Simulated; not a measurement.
# Ta(110) + 4 layers Mo(110) / 4.0 Å vacuum / Ta(110) under bias

What do a few layers of another metal do to the tunnel current? Case: Ta(110) + 4 layers Mo(110) / 4.0 Å vacuum / Ta(110).

Calculated with an electronic-structure code; plane-wave DFT, PBE, PAW files; density and current solved under bias between two reservoirs (Landauer), atoms on ideal sites.

## (1) Starting point

The cell holds 26 atoms: 22 Ta and 4 Mo. Cell: a = 2.860 Å, b = 2.860 Å, c = 72.945 Å, α = 90.0°, β = 90.0°, γ = 109.5°. It derives from Ta and Mo. Regions: left lead, 15 atoms (11 Ta and 4 Mo); right lead, 11 atoms (11 Ta). Vacuum lies along c.

## (2) Under bias

The density is solved on a 7×7 mesh with one point along the slab's normal, since vacuum closes the cell; the transmission takes a finer 16×16 mesh, because tunnelling weighs small parts of the zone. The current is taken at 300 K, and the energy step of 0.036 eV resolves that Fermi function; the density is filled with the wider smearing of 0.1 eV, which the coarser mesh needs. The outer part of each lead acts as a reservoir. Both signs of the bias are run because the two electrodes differ.

The input, input.yaml:

```yaml
crystal:
  lattice:
    - [1.65128, -2.3352625713, 0.0]
    - [1.65128, 2.3352625713, 0.0]
    - [0.0, 0.0, 72.9448760389]
  atoms:
    - { symbol: Ta, position: [0.0, 0.0, 0.0959628747] }
    - { symbol: Ta, position: [0.5, 0.5, 0.1279769475] }
    - { symbol: Ta, position: [0.0, 0.0, 0.1599910203] }
    - { symbol: Ta, position: [0.5, 0.5, 0.1920050931] }
    - { symbol: Ta, position: [0.0, 0.0, 0.2240191659] }
    - { symbol: Ta, position: [0.5, 0.5, 0.2560332387] }
    - { symbol: Ta, position: [0.0, 0.0, 0.2880473115] }
    - { symbol: Ta, position: [0.5, 0.5, 0.3200613842] }
    - { symbol: Ta, position: [0.0, 0.0, 0.352075457] }
    - { symbol: Ta, position: [0.5, 0.5, 0.3840895298] }
    - { symbol: Ta, position: [0.0, 0.0, 0.4161036026] }
    - { symbol: Mo, position: [0.5, 0.5, 0.4459606147] }
    - { symbol: Mo, position: [0.0, 0.0, 0.4736605661] }
    - { symbol: Mo, position: [0.5, 0.5, 0.5013605176] }
    - { symbol: Mo, position: [0.0, 0.0, 0.529060469] }
    - { symbol: Ta, position: [0.0, 0.0, 0.5838963974] }
    - { symbol: Ta, position: [0.5, 0.5, 0.6159104702] }
    - { symbol: Ta, position: [0.0, 0.0, 0.647924543] }
    - { symbol: Ta, position: [0.5, 0.5, 0.6799386158] }
    - { symbol: Ta, position: [0.0, 0.0, 0.7119526885] }
    - { symbol: Ta, position: [0.5, 0.5, 0.7439667613] }
    - { symbol: Ta, position: [0.0, 0.0, 0.7759808341] }
    - { symbol: Ta, position: [0.5, 0.5, 0.8079949069] }
    - { symbol: Ta, position: [0.0, 0.0, 0.8400089797] }
    - { symbol: Ta, position: [0.5, 0.5, 0.8720230525] }
    - { symbol: Ta, position: [0.0, 0.0, 0.9040371253] }
kpoints:
  mp_grid: { grid: [7, 7, 1] }
hamiltonian:
  xc: pbe
scf:
  occupations: { method: fermi_dirac, width: 0.1 }
  max_iter: 80
output:
  current_voltage:
    leads: [[4, 6], [19, 21]]
    bias: [0.5, -0.5, 1.0, -1.0]
    kmesh: [16, 16]
    de: 0.036
    electrode_ends: [14, 15]
  write_potential: true
  write_density: true
  volumetric_format: npy
  elf: true
```

On the command line:

```console
$ dft run input.yaml --threads 4 --pin off --max-ram 15360MiB --backend cpu --events-out ev --progress --plain --runs-dir out
```

Numbers of over 12 decimals in the logs are rounded to 6 here.

The log of the run:

```text
Engine: dft, aarch64-unknown-linux-gnu
Pseudopotentials: kind: paw
Pseudopotential: Ta, paw, valence charge 13, recommended cutoff 420 eV (normal), Ta.paw
Pseudopotential: Mo, paw, valence charge 14, recommended cutoff 420 eV (normal), Mo.paw
Functional definition: PBE
  parameter kappa = 0.804
  parameter beta = 0.066725
  exchange = pbe_x(kappa = kappa, mu = beta*pi^2/3)
  correlation = pbe_c(beta = beta)
Crystal: 26 atoms, lattice volume = 562.576 Å³
Basis set: ecut = 420 eV, 11037 PW (Γ)
Bands: 206, of which v1, the nominal top of the filled ones, is band 171 counted from 1 (170 counted from 0)
Symmetry: 4 space group operations
Space group: Cmm2 (ITA 35), of the structure as read, at distance tolerance 8.3e-5 Å
k-points: 16 of 49
Non-local potential: Ta, projectors of the file, l = 0: 3, l = 1: 2, l = 2: 2, l = 3: 1
Non-local potential: Mo, projectors of the file, l = 0: 3, l = 1: 2, l = 2: 2, l = 3: 1
PAW form: soft (Blöchl's): semilocal exchange-correlation on the pseudo side does not see the compensation charge
PAW one-centre angular grid: Ta, 590 points (default); XC on 64 Gauss nodes
PAW one-centre angular grid: Mo, 590 points (default); XC on 64 Gauss nodes
Initial density: superposition of atomic densities (neutral atoms: chi_scale 0, normalization atom), corrected by the library's trained network
Initial wavefunctions: pseudopotential atomic-orbital guess
Functional: x = pbe(κ = 0.804, μ = 0.219515), c = pbe(β = 0.066725)
SCF iter   1: F=—  HF=-238331.674623 eV  |F-HF|=—  |Δ(HF+E_count)|=         —  Δρ=2.39e-2  dr2=1.01e3  ethr=1.77e-3  ⟨swp⟩=7.6  Hψ=14743  notcnv=0  defer=12
preconditioner: auto → LDOS  [metal: Δε(μ)=0.005 eV  Ē_g=4.108 eV  σ=0.100 eV  W_gap=0.01  n_scr=142 (ndim 8)  ℏωp=18.1 eV  f_vac=0.142  D(μ)=26.97/eV (n_scr^D=286)  β→1.0]
SCF iter   2: F=—  HF=-238329.739735 eV  |F-HF|=—  |Δ(HF+E_count)|=    1.93e0  Δρ=4.85e-3  dr2=1.95e1  ethr=1.77e-3  ⟨swp⟩=3.8  Hψ=4223  notcnv=0  defer=47
SCF iter   3: F=—  HF=-238329.700192 eV  |F-HF|=—  |Δ(HF+E_count)|=   3.95e-2  Δρ=1.26e-3  dr2=1.42e-1  ethr=1.77e-3  ⟨swp⟩=1.6  Hψ=3513  notcnv=0  defer=33
SCF iter   4: F=—  HF=-238329.698092 eV  |F-HF|=—  |Δ(HF+E_count)|=   2.10e-3  Δρ=2.33e-4  dr2=3.56e-3  ethr=4.17e-5  ⟨swp⟩=2.0  Hψ=3603  notcnv=0  defer=45
SCF iter   5: F=—  HF=-238329.697982 eV  |F-HF|=—  |Δ(HF+E_count)|=   1.09e-4  Δρ=8.21e-5  dr2=2.19e-4  ethr=1.04e-6  ⟨swp⟩=2.6  Hψ=4462  notcnv=0  defer=45
SCF iter   6: F=—  HF=-238329.697996 eV  |F-HF|=—  |Δ(HF+E_count)|=   1.41e-5  Δρ=3.07e-5  dr2=2.38e-5  ethr=6.40e-8  ⟨swp⟩=2.7  Hψ=5175  notcnv=0  defer=45
SCF iter   7: F=—  HF=-238329.698191 eV  |F-HF|=—  |Δ(HF+E_count)|=   1.95e-4  Δρ=9.84e-6  dr2=1.50e-6  ethr=6.95e-9  ⟨swp⟩=2.9  Hψ=5351  notcnv=0  defer=42
SCF iter   8: F=—  HF=-238329.698191 eV  |F-HF|=—  |Δ(HF+E_count)|=   4.23e-8  Δρ=3.96e-6  dr2=2.69e-7  ethr=2.92e-11  ⟨swp⟩=18.9  Hψ=13327  notcnv=0
SCF iter   9: F=-238329.698191 eV  HF=-238329.698191 eV  |F-HF|=5.68e-9  |Δ(HF+E_count)|=   5.33e-9  Δρ=1.07e-6  dr2=1.54e-8  ethr=2.92e-11  ⟨swp⟩=3.0  Hψ=6977  notcnv=0
SCF 1 converged in 9 iterations: F = -238329.698191 eV  dr2 = 1.54e-8
  greatest PAW one-centre occupation: 0.999 electrons in one spin orbital (limit 2), on the Ta atom at site 8 (counted from 0), in its partial waves of l = 0
bias +0 V, iteration  1: dr2 3.15e-1 eV, mean Fermi level 14.6728 eV
bias +0 V, iteration  2: dr2 1.74e-3 eV, mean Fermi level 14.6731 eV
bias +0 V, iteration  3: dr2 2.17e-4 eV, mean Fermi level 14.6734 eV
bias +0 V, iteration  4: dr2 2.16e-5 eV, mean Fermi level 14.6736 eV
bias +0 V, iteration  5: dr2 1.15e-6 eV, mean Fermi level 14.6737 eV
bias +0 V, iteration  6: dr2 5.56e-8 eV, mean Fermi level 14.6737 eV
bias +0.5 V, iteration  1: dr2 9.82e2 eV, mean Fermi level 14.6973 eV
bias +0.5 V, iteration  2: dr2 6.28e1 eV, mean Fermi level 14.6626 eV
bias +0.5 V, iteration  3: dr2 3.58e0 eV, mean Fermi level 14.6606 eV
bias +0.5 V, iteration  4: dr2 9.08e-2 eV, mean Fermi level 14.6590 eV
bias +0.5 V, iteration  5: dr2 5.37e-4 eV, mean Fermi level 14.6588 eV
bias +0.5 V, iteration  6: dr2 1.20e-4 eV, mean Fermi level 14.6585 eV
bias +0.5 V, iteration  7: dr2 6.19e-5 eV, mean Fermi level 14.6583 eV
bias +0.5 V, iteration  8: dr2 9.39e-6 eV, mean Fermi level 14.6584 eV
bias +0.5 V, iteration  9: dr2 4.18e-7 eV, mean Fermi level 14.6584 eV
bias +0.5 V, iteration 10: dr2 1.85e-8 eV, mean Fermi level 14.6584 eV
bias -0.5 V, iteration  1: dr2 4.38e-1 eV, mean Fermi level 14.6933 eV
bias -0.5 V, iteration  2: dr2 3.33e-2 eV, mean Fermi level 14.6923 eV
bias -0.5 V, iteration  3: dr2 4.63e-3 eV, mean Fermi level 14.6927 eV
bias -0.5 V, iteration  4: dr2 3.08e-4 eV, mean Fermi level 14.6924 eV
bias -0.5 V, iteration  5: dr2 7.71e-5 eV, mean Fermi level 14.6925 eV
bias -0.5 V, iteration  6: dr2 8.91e-6 eV, mean Fermi level 14.6925 eV
bias -0.5 V, iteration  7: dr2 6.13e-7 eV, mean Fermi level 14.6925 eV
bias -0.5 V, iteration  8: dr2 3.67e-8 eV, mean Fermi level 14.6925 eV
bias +1 V, iteration  1: dr2 3.61e0 eV, mean Fermi level 14.6360 eV
bias +1 V, iteration  2: dr2 2.24e-1 eV, mean Fermi level 14.6354 eV
bias +1 V, iteration  3: dr2 1.48e-2 eV, mean Fermi level 14.6364 eV
bias +1 V, iteration  4: dr2 7.83e-3 eV, mean Fermi level 14.6357 eV
bias +1 V, iteration  5: dr2 7.51e-4 eV, mean Fermi level 14.6356 eV
bias +1 V, iteration  6: dr2 1.19e-4 eV, mean Fermi level 14.6357 eV
bias +1 V, iteration  7: dr2 7.30e-5 eV, mean Fermi level 14.6358 eV
bias +1 V, iteration  8: dr2 1.15e-5 eV, mean Fermi level 14.6358 eV
bias +1 V, iteration  9: dr2 1.20e-6 eV, mean Fermi level 14.6358 eV
bias +1 V, iteration 10: dr2 7.73e-8 eV, mean Fermi level 14.6358 eV
bias -1 V, iteration  1: dr2 1.12e0 eV, mean Fermi level 14.7198 eV
bias -1 V, iteration  2: dr2 7.79e-1 eV, mean Fermi level 14.7175 eV
bias -1 V, iteration  3: dr2 2.90e-1 eV, mean Fermi level 14.7178 eV
bias -1 V, iteration  4: dr2 1.88e-2 eV, mean Fermi level 14.7180 eV
bias -1 V, iteration  5: dr2 1.38e-2 eV, mean Fermi level 14.7170 eV
bias -1 V, iteration  6: dr2 1.93e-3 eV, mean Fermi level 14.7175 eV
bias -1 V, iteration  7: dr2 5.83e-4 eV, mean Fermi level 14.7176 eV
bias -1 V, iteration  8: dr2 2.24e-5 eV, mean Fermi level 14.7176 eV
bias -1 V, iteration  9: dr2 4.27e-6 eV, mean Fermi level 14.7175 eV
bias -1 V, iteration 10: dr2 5.77e-7 eV, mean Fermi level 14.7175 eV
bias -1 V, iteration 11: dr2 3.23e-7 eV, mean Fermi level 14.7175 eV
bias -1 V, iteration 12: dr2 9.73e-8 eV, mean Fermi level 14.7175 eV
transmission: 402 of 4015 steps passed
transmission: 803 of 4015 steps passed
[...]
transmission: 4088 of 4088 steps passed
WARN: The output density's exchange-correlation potential varies sharply where the density is thin. Do not read a vacuum level from v_tot or v_xc, or from such a field of the output density. On a cell that repeats whose density bears no net charge and no dipole along the vacuum's axis use v_es (v_loc + v_h of the components); under efield.dipole_correction with no amplitude use v_es + v_field, which holds any externa [...]
SCF converged after 9 iterations
Free energy (F): -238329.698191 eV
Harris-Foulkes:  -238329.698191 eV  (|F-HF|=5.68e-9)
Internal energy: -238328.746399 eV  (E = F + TS)
E sigma→0 (E₀):  -238329.222295 eV
Entropy (-TS):   -0.951792 eV (-36.607 meV/atom)
Fermi energy:    14.667077 eV
--- Per-component energies (eV) ---
  E_band       = -3983.544127
  E_kinetic    = 9805.528852
  E_local      = -459380.339915  (includes V_loc(G=0)·N_el)
  E_nonlocal   = 900.127919
  E_hartree    = 226574.628769
  E_xc         = -5533.933486
  E_vxc        = -5396.888442  (∫ρ·V_xc dr)
  E_paw        = -197531.148094  (= ΣΔE_a)
  E_vpaw       = -3061.249587  (= ΣTr[D̂ρ^β])
  E_aug_tail   = 0.003558  (compensation charges beyond the density's cutoff)
  E_ewald      = 186836.385998
  E_smearing   = -0.951792  (= −TS)
  E_closure    = -0.000000  (closes the sum)
  Σ components = -238329.698191   (vs F -238329.698191, Δ=0.00e0)
--- Band table (eV; the first three rows and the last of 16) ---
  k-point 0: bands = [... 167 lower, 15.0157, 15.1238, 15.1938, 15.1992, 15.2197, 15.2438, 15.2859, 15.3373, ... 31 higher]
  k-point 1: bands = [... 167 lower, 14.7095, 14.7249, 14.7936, 14.8381, 14.8847, 14.9186, 14.9493, 14.9582, ... 31 higher]
  k-point 2: bands = [... 167 lower, 14.2610, 14.2648, 14.2920, 14.3195, 14.3248, 14.3372, 14.3518, 14.4036, ... 31 higher]
  k-point 15: bands = [... 167 lower, 15.5153, 15.7773, 15.8599, 15.9065, 16.1184, 16.1268, 16.1280, 16.3147, ... 31 higher]
--- Current–voltage curve ---
  leads      : [4, 6] from 7.00 to 30.35 and [19, 21] from 42.59 to 65.94 Å, reservoirs outside 21.86 and 51.08
  electrodes : end at 38.59 and 42.59 Å
  density    : 318 bands, filled at a thermal energy of 1.000e-1 eV; current at 300 K
  bias (V)   current (A)   every other point   every other energy   edges, levels   drop (V)   electrons moved   misfit (meV)   iterations
        +0      0.0000e0            0.0000e0             0.0000e0        0.0000e0     +0.000            0.00e0           47.8   6
      +0.5     1.0223e-5           1.2956e-5            1.0242e-5       8.3392e-8     +0.428           2.83e-3           53.3   10
      -0.5    -9.3412e-6          -1.1179e-5           -9.3465e-6       1.2887e-7     -0.416          -2.41e-3           70.5   8
        +1     1.5030e-5           1.5853e-5            1.5062e-5       2.3085e-7     +0.879           5.27e-3           66.3   10
        -1    -1.2972e-5          -1.4388e-5           -1.2940e-5       7.2730e-8     -0.863          -5.16e-3          115.1   12
  At 0 V the conductance is 2.3367e-5 S, 3.0299e14 S/m².
```

Run time: 46 min. Hardware: 4 threads of Arm Neoverse V1, shared host; peak memory 5.4 GiB.

Numbers from this step:

| Quantity | Value |
| --- | --- |
| free energy | -238329.6982 eV |
| energy at zero smearing | -238329.2223 eV |
| Fermi energy | 14.67 eV |
| conductance at 0 V | 3.03e14 S/m² |
| conductance at 0 V per cell | 0.3016 G₀ |
| current at 0.5 V | 1.02e-5 A |
| voltage drop at 0.5 V | 0.4279 V |
| current at -0.5 V | -9.34e-6 A |
| voltage drop at -0.5 V | -0.4155 V |
| current at 1 V | 1.50e-5 A |
| voltage drop at 1 V | 0.8793 V |
| current at -1 V | -1.30e-5 A |
| voltage drop at -1 V | -0.8628 V |
| cell area | 7.712 Å² |
| I/V at the lowest positive bias, per cell | 0.2639 G₀ |

Cell area 7.712 Å². The current through one cell, I by bias:

| bias (V) | current through one cell, I (μA) |
| --- | --- |
| -1.000 | -13.0 |
| -0.500 | -9.34 |
| 0.000 | 0 |
| 0.500 | 10.2 |
| 1.000 | 15.0 |

Curves for up to five of the biases; the window between the two Fermi levels is ±V/2. The transmission per spin, zone mean by energy, zero at the mean Fermi level; read off at these points:

| energy (eV) | 0 V | 0.5 V | -0.5 V | 1 V | -1 V |
| --- | --- | --- | --- | --- | --- |
| -0.792 | - | - | - | 0.234 | 0.174 |
| -0.684 | - | - | - | 0.273 | 0.192 |
| -0.576 | - | - | - | 0.265 | 0.169 |
| -0.468 | - | 0.288 | 0.204 | 0.267 | 0.166 |
| -0.324 | - | 0.297 | 0.200 | 0.232 | 0.148 |
| -0.252 | 0.273 | 0.294 | 0.201 | 0.198 | 0.156 |
| -0.216 | 0.265 | 0.270 | 0.188 | 0.202 | 0.155 |
| -0.108 | 0.314 | 0.268 | 0.226 | 0.221 | 0.150 |
| 0.000 | 0.296 | 0.267 | 0.249 | 0.197 | 0.186 |
| 0.108 | 0.287 | 0.255 | 0.287 | 0.191 | 0.194 |
| 0.216 | 0.280 | 0.246 | 0.239 | 0.179 | 0.188 |
| 0.324 | - | 0.253 | 0.231 | 0.163 | 0.162 |
| 0.468 | - | 0.231 | 0.198 | 0.133 | 0.172 |
| 0.576 | - | - | - | 0.159 | 0.125 |
| 0.684 | - | - | - | 0.137 | 0.0975 |
| 0.792 | - | - | - | 0.131 | 0.0769 |

Open channels of the leads at 0 V, zone mean against energy, zero at the Fermi level:

| energy (eV) | channels left | channels right |
| --- | --- | --- |
| -0.288 | 1.99 | 2.05 |
| -0.252 | 2.16 | 2.14 |
| -0.216 | 2.02 | 2.04 |
| -0.180 | 2.00 | 1.97 |
| -0.144 | 1.99 | 2.00 |
| -0.108 | 2.03 | 2.00 |
| -0.072 | 1.91 | 1.92 |
| -0.036 | 1.93 | 1.86 |
| 0.000 | 1.74 | 1.71 |
| 0.036 | 1.67 | 1.68 |
| 0.072 | 1.65 | 1.63 |
| 0.108 | 1.62 | 1.62 |
| 0.144 | 1.59 | 1.52 |
| 0.180 | 1.52 | 1.52 |
| 0.216 | 1.44 | 1.44 |
| 0.252 | 1.38 | 1.38 |
| 0.288 | 1.40 | 1.40 |

Table of Hartree potential energy less that at 0 V, planar mean by z:

| z (Å) | 0.5 V (eV) | -0.5 V (eV) | 1 V (eV) | -1 V (eV) |
| --- | --- | --- | --- | --- |
| 0.0 | -0.0164 | 0.0183 | -0.0381 | 0.0436 |
| 2.5 | 0.113 | -0.111 | 0.220 | -0.214 |
| 5.0 | 0.227 | -0.224 | 0.447 | -0.441 |
| 7.5 | 0.235 | -0.232 | 0.463 | -0.457 |
| 10.0 | 0.234 | -0.231 | 0.460 | -0.456 |
| 12.5 | 0.230 | -0.227 | 0.456 | -0.451 |
| 15.0 | 0.223 | -0.219 | 0.446 | -0.442 |
| 17.5 | 0.212 | -0.206 | 0.430 | -0.427 |
| 20.0 | 0.196 | -0.198 | 0.408 | -0.416 |
| 22.5 | 0.197 | -0.190 | 0.400 | -0.405 |
| 25.0 | 0.196 | -0.198 | 0.386 | -0.405 |
| 27.5 | 0.187 | -0.184 | 0.364 | -0.380 |
| 30.0 | 0.161 | -0.168 | 0.316 | -0.338 |
| 32.5 | 0.175 | -0.158 | 0.353 | -0.293 |
| 35.0 | 0.129 | -0.117 | 0.294 | -0.218 |
| 37.5 | 0.108 | -0.0977 | 0.249 | -0.193 |
| 40.0 | -0.0108 | -9.7e-4 | 0.0244 | -0.0126 |
| 42.5 | -0.173 | 0.162 | -0.270 | 0.285 |
| 45.0 | -0.225 | 0.207 | -0.451 | 0.373 |
| 47.5 | -0.233 | 0.222 | -0.470 | 0.436 |
| 50.0 | -0.225 | 0.218 | -0.468 | 0.444 |
| 52.5 | -0.233 | 0.223 | -0.487 | 0.469 |
| 55.0 | -0.241 | 0.239 | -0.504 | 0.497 |
| 57.5 | -0.253 | 0.254 | -0.522 | 0.523 |
| 60.0 | -0.263 | 0.266 | -0.535 | 0.541 |
| 62.5 | -0.265 | 0.269 | -0.538 | 0.545 |
| 65.0 | -0.264 | 0.268 | -0.537 | 0.541 |
| 67.5 | -0.267 | 0.270 | -0.542 | 0.546 |
| 70.0 | -0.168 | 0.170 | -0.342 | 0.347 |
| 72.5 | -0.0393 | 0.0413 | -0.0841 | 0.0896 |

Electrostatic potential energy in the ca plane at fractional y = 0.000, with atoms of Ta and Mo within 0.2 Å of it. With pseudopotentials it is smooth inside the atoms' cores, unlike the true potential.

Ten even steps from '0' (-63 eV) to '9' (18 eV), each cell a mean:
```
99861004899999620037999986301479999998620158
99975346899999853368999998644689999999754578
99998778999999987789999999877899999999987789
99999999999999999999999999999999999999999999
99999889999999998899999999888999999999988899
99986567999999875679999998766799999999876679
99963115899999731148999997422589999999742358
99851003799999610027999986200379999998610047
```
Columns run along c (16.0 Å, from fractional 0.45 to 0.67 of the cell; values clipped at the 3rd and 97th percentile), rows up along a (2.9 Å). Atoms in or near the plane, at fractional coordinates: Mo at (0.47, 0.00), Mo at (0.53, 0.00), Ta at (0.58, 0.00), Ta at (0.65, 0.00).

ELF in the ca plane at fractional y = 0.000, with atoms of Ta and Mo within 0.2 Å of it. It is the smooth field of the valence electrons, not physical close to the nuclei.

Values, 5 rows by 16 columns, each cell a mean:
```
0.42 0.41 0.58 0.36 0.40 0.39 0.50 0.54 0.32 0.36 0.45 0.65 0.32 0.37 0.44 0.67
0.38 0.33 0.36 0.37 0.35 0.43 0.30 0.31 0.38 0.32 0.31 0.33 0.35 0.31 0.32 0.37
0.38 0.44 0.28 0.47 0.34 0.45 0.36 0.32 0.43 0.33 0.39 0.29 0.42 0.31 0.38 0.31
0.39 0.32 0.52 0.33 0.36 0.41 0.37 0.42 0.34 0.33 0.33 0.48 0.32 0.32 0.33 0.52
0.44 0.44 0.44 0.39 0.43 0.39 0.49 0.49 0.33 0.38 0.48 0.60 0.34 0.40 0.47 0.61
```
Columns run along c (16.0 Å, from fractional 0.32 to 0.54 of the cell), rows up along a (2.9 Å). Atoms in or near the plane, at fractional coordinates: Ta at (0.35, 0.00), Ta at (0.42, 0.00), Mo at (0.47, 0.00), Mo at (0.53, 0.00).

Valence density in the ca plane at fractional y = 0.000, with atoms of Ta and Mo within 0.2 Å of it. It is the smooth field of the valence electrons, not physical close to the nuclei.

Values in e/Å³, 5 rows by 16 columns, each cell a mean:
```
0.3 2.8 3.6 0.3 0.3 2.6 3.9 0.2 0.1 2.2 3.1 0.3 0.2 0.4 3.3 1.9
0.3 0.6 0.7 0.3 0.3 0.6 0.7 0.1 0.1 0.5 0.7 0.3 0.3 0.3 0.8 0.5
0.3 0.3 0.3 0.3 0.3 0.3 0.3 0.1 0.1 0.2 0.3 0.2 0.3 0.2 0.3 0.3
0.3 1.1 1.4 0.3 0.3 1.0 1.5 0.1 0.1 0.9 1.4 0.3 0.3 0.3 1.5 0.8
0.3 3.5 4.4 0.3 0.3 3.2 4.7 0.2 0.1 2.6 3.4 0.4 0.2 0.4 3.6 2.3
```
Columns run along c (16.0 Å, from fractional 0.45 to 0.67 of the cell), rows up along a (2.9 Å). Atoms in or near the plane, at fractional coordinates: Mo at (0.47, 0.00), Mo at (0.53, 0.00), Ta at (0.58, 0.00), Ta at (0.65, 0.00).

The biased cycles converged, and the potential of a lead differs from one period to the next by at most 115 meV, more than the few hundredths of an eV wanted.

By hand: at 1 V the transmission averages 0.193 per spin between −V/2 and V/2, so I ≈ G0 T V = 7.748×10⁻⁵ S × 0.193 × 1 V = 1.5e-5 A, against 1.5e-5 A from the program's sum.

## (3) Differences of the sweep

This step: plane-wave DFT, PBE, PAW files; density and current solved under bias between two reservoirs (Landauer), differences of the sweep.

dI/dV by differences against bias:

| bias (V) | dI/dV by differences (G0 a cell) |
| --- | --- |
| -0.750 | 0.0937 |
| -0.250 | 0.241 |
| 0.250 | 0.264 |
| 0.750 | 0.124 |

Rectification, by row:

| \|V\| (V) | I(+V) / \|I(-V)\| |
| --- | --- |
| 0.5 | 1.094 |
| 1 | 1.159 |

## (4) What came out

| Quantity | Value |
| --- | --- |
| conductance at 0 V | 3.0e14 S/m² |
| current density at -1 V | -1.68e14 A/m² |
| current density at -0.5 V | -1.21e14 A/m² |
| current density at 0.5 V | 1.33e14 A/m² |
| current density at 1 V | 1.95e14 A/m² |
| voltage drop at 1 V | 0.879 V |

What this shows: The junction passes 1.9e14 A/m² at 1 V and has a conductance of 3.0e14 S/m² at 0 V. With 0.30 G0 per surface cell the junction lies between tunnelling and contact. 87.9 % of the bias falls between the cuts in the two leads at 1 V, the rest at the reservoirs. From 0.5 to 1 V in size, I/V changes by a factor of 0.74 on the positive branch (sublinear) and 0.69 on the negative one (sublinear). At ±1 V the current is 1.2 times larger when the lower lead has the higher Fermi level, and the half mesh gives the same sense (1.1). The leads' potential fails to repeat by up to 115 meV, more than the few hundredths of an eV wanted. On every other k-point the current differs by up to 27 % (at 0.5 V), so the mesh isn't converged. Spin-orbit coupling is left out, which matters for Ta. Mo(110) is stretched by 4.9 % in plane to fit Ta(110), at its own atomic volume.

[Logs are printed without paths, hosts, clocks, repeated set-up lines and the standing remarks that a program may print on its own settings, such as how far it seeks lower states.]

[Hosts, paths, dates, database ids (printed as entryN), source tags and the programs' standing remarks are cut or masked in the printed files.]
